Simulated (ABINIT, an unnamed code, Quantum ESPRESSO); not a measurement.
# Electronic permittivity along the stacking axis and equivalent oxide thickness of layered 1T-TiO₂

## Problem

The thickness of a single atomic sheet depends on where its surfaces are drawn, and any permittivity assigned to it depends on the same choice. The dipole that a field induces has no such ambiguity. A designer of thin gate insulators needs to turn that dipole into the permittivity of a stack and the capacitance of a film.

The example is TiO₂ in the layered 1T form, space group P-3m1. TiO₂ normally crystallises in other structures, such as rutile and anatase. The layered crystal is treated here as a hypothetical one, on which the step from sheet to stack can be tested. The atoms are held in place, so only the electrons respond.

| quantity | symbol | value | unit | origin |
| --- | --- | --- | --- | --- |
| dipole of a cell per unit field along the normal, free 1T-TiO₂ monolayer, atoms held, small fields | α_a | 0.1289 | e Å²/V | computed [1] |
| area of its cell | A_a | 7.740 | Å² | computed [1] |
| volume of the crystal's cell | V | 33.57 | Å³ | computed [2] |
| its in-plane lattice constant | a | 2.936 | Å | computed [2] |
| sheets in that cell | n | 1 | – | from the cell |
| sheets in the film | N | 3 | – | chosen condition |
| relative permittivity of SiO₂ in the definition of the equivalent oxide thickness | ε_ox | 3.9 | – | convention |
| computed permittivity along the axis | ε_zz^ref | 2.979 | – | computed [2] |

[1] Computed: Quantum ESPRESSO 7.5, plane-wave DFT, PBE, GBRV ultrasoft pseudopotentials.

[2] Computed: ABINIT 10.8.3, DFT LDA, scalar-relativistic, plane waves, PseudoDojo norm-conserving pseudopotentials.

Constants: ε_0 = 8.8542×10⁻¹² F/m; e = 1.6022×10⁻¹⁹ C.

(a) Derive the permittivity along the stacking axis from the polarisability α of one sheet, its cell area A and the spacing d.

(b) Evaluate it for this crystal, and find how strongly an error in the polarisability affects it.

(c) Find the equivalent oxide thickness of a film of three sheets.

(d) Test the result against the computed response of the whole crystal, and judge what the test can resolve.

## The field that each sheet feels

With no free charge between the sheets, the displacement D along the axis is the same everywhere in the stack. Define

F₀ = D/ε₀,

the field that an isolated sheet would feel in vacuum.

The first approximation is linear response: each cell acquires the dipole αF₀. The second is that the sheets influence one another only through D. A uniformly polarised sheet makes no field outside itself. The atomic-scale ripples of a real sheet's field die off exponentially with distance, and they are neglected, as is any overlap of electron clouds across the gap.

The polarisation and the mean field are then

P = αF₀/(Ad)

E = (D − P)/ε₀ = F₀(1 − ℓ/d), with ℓ = α/(ε₀A).

The permittivity follows as

ε_zz = D/(ε₀E) = 1/(1 − ℓ/d).

The length ℓ has a direct meaning: the voltage across one spacing is F₀(d − ℓ), as if each sheet had removed a length ℓ of vacuum. The more familiar form 1 + ℓ/d belongs to fields along the sheets, with the in-plane polarisability in ℓ, because there E is common to all sheets and D is not.

## Screening length and spacing

The polarisability is given in e Å²/V, so the vacuum permittivity is first put into matching units:

ε₀ = (8.8542×10⁻¹² F/m)/(1.6022×10⁻¹⁹ C) × 10⁻¹⁰ m/Å = 0.005526 e/(V Å)

The screening length of the free sheet is

ℓ = α/(ε₀A) = 0.1289/(0.005526 × 7.740) = 3.014 Å

The crystal has one sheet per cell. Its hexagonal cell has the base area

√3 a²/2 = √3 × 2.936²/2 = 14.93/2 = 7.465 Å²

and the spacing is the cell volume divided by this area:

d = 33.57/7.465 = 4.497 Å

## Permittivity of the stack

The screened share of the spacing is

ℓ/d = 3.014/4.497 = 0.6702

so that

ε_zz = 1/(1 − 0.6702) = 3.03

Using 1 + ℓ/d by mistake would have given only about 1.7. The two forms agree when the sheets are far apart, but not when two thirds of the spacing is screened.

Differentiating the law gives the growth of a relative error in ℓ:

∂ln ε_zz/∂ln ℓ = ε_zz − 1 = 3.03 − 1 = 2.0

An error of one per cent in the polarisability thus becomes about two per cent in the permittivity.

## Equivalent oxide thickness

Under the same D, a film of N sheets carries the voltage F₀N(d − ℓ), and a layer of SiO₂ of thickness t carries F₀t/ε_ox. Equal voltages mean equal capacitance per area, so

EOT = ε_ox N(d − ℓ) = 3.9 × 3 × (4.497 − 3.014) Å = 17.4 Å = 1.74 nm

This exceeds the film's own thickness of about 1.3 nm, because the electronic permittivity lies below 3.9. The comparison is uneven, since the value for SiO₂ includes the motion of its ions. In a crystal with polar bonds such as this one, the ions add to the response at low frequency, which lowers the equivalent oxide thickness. The full calculation for the crystal shows that they raise the permittivity along the axis to about 4. The value found here is therefore the electronic part of the answer and not a forecast for a working gate.

It also counts the film as three full spacings, with half a gap beyond each outer sheet. Every further ångström of empty space at a contact would add about 0.4 nm.

## Test against the whole crystal

The reference is a calculation, not a measurement: the electronic response of the bulk crystal in the local-density approximation (LDA), with local fields included. Solving the law for ℓ gives the screening length that this response implies:

ℓ_bulk = d(1 − 1/ε_zz^ref) = 4.497 × (1 − 1/2.979) = 2.987 Å

| quantity | estimate | reference | unit | estimate less reference |
| --- | --- | --- | --- | --- |
| permittivity along the stacking axis; reference: response of the bulk crystal with local fields | 3.03 | 2.98 (a) | – | +0.050 (+1.7 %) |
| screening length; reference: implied by the crystal | 3.014 | 2.987 (a) | Å | +0.027 (+0.9 %) |

(a) Full calculation, as in [2].

The estimate is high by 0.9 % in the screening length and by 1.7 % in the permittivity, as the factor of two requires. This is agreement, because the inputs are not matched more closely than that. The free monolayer was computed with the PBE functional, in a geometry taken from a relaxation with another code, and its cell area of 7.740 Å² is about 4 % larger than the 7.465 Å² of the crystal. If α per cell stayed fixed, using the crystal's area would raise ℓ by about 4 % and ε_zz by roughly 8 %. In reality α would change too, by an amount not determined here.

The test therefore shows that the sheets act almost independently, to within several per cent. It cannot show that their interaction is as small as the 1.7 % miss. Nor does it test the spacing, which enters estimate and reference alike, or the functionals: LDA and PBE both tend to make electronic permittivities too large.

The rule would fail for sheets joined by chemical bonds, for sheets that exchange charge, and for a spacing so small that their electron clouds overlap strongly.

## A neighbouring quantity

The same law gives the change of ε_zz when the crystal is squeezed or stretched along its axis while the sheets themselves keep their shape: ℓ stays fixed and only d changes. Computed with one functional and one in-plane cell throughout, this would test whether ℓ truly belongs to the single sheet, free of the mismatch that limits the present comparison.

Wall times in the study that this comes from, which may hold more runs than are used here (TiO2, 3 atoms), on shared hosts:

| program | run | level | k-mesh | cutoff | hardware | runs | wall time |
| --- | --- | --- | --- | --- | --- | --- | --- |
| unnamed code | cell relaxation | PBE | 12×12×1 | 420 eV | 4 threads of Intel Xeon Platinum 8375C at 2.90GHz (Ice Lake) | 1 | 8.1 s |
| unnamed code | cell relaxation | LDA | 9×9×4 | 1034 eV | 4 threads of Intel Xeon Platinum 8488C (Sapphire Rapids) | 1 | 3 s |
| unnamed code | SCF, bands and DOS | PBE-D3(BJ) | 18×18×1 | 420 eV | 2 threads of Arm Neoverse V2 | 1 | 8.5 s |
| unnamed code | SCF, bands and DOS | PBE-D3(BJ) | 18×18×1 | 420 eV | 2 threads of Arm Neoverse V1 | 1 | 10 s |

Each time is that of one step. Some steps read the files of earlier runs, which need not all be listed here.
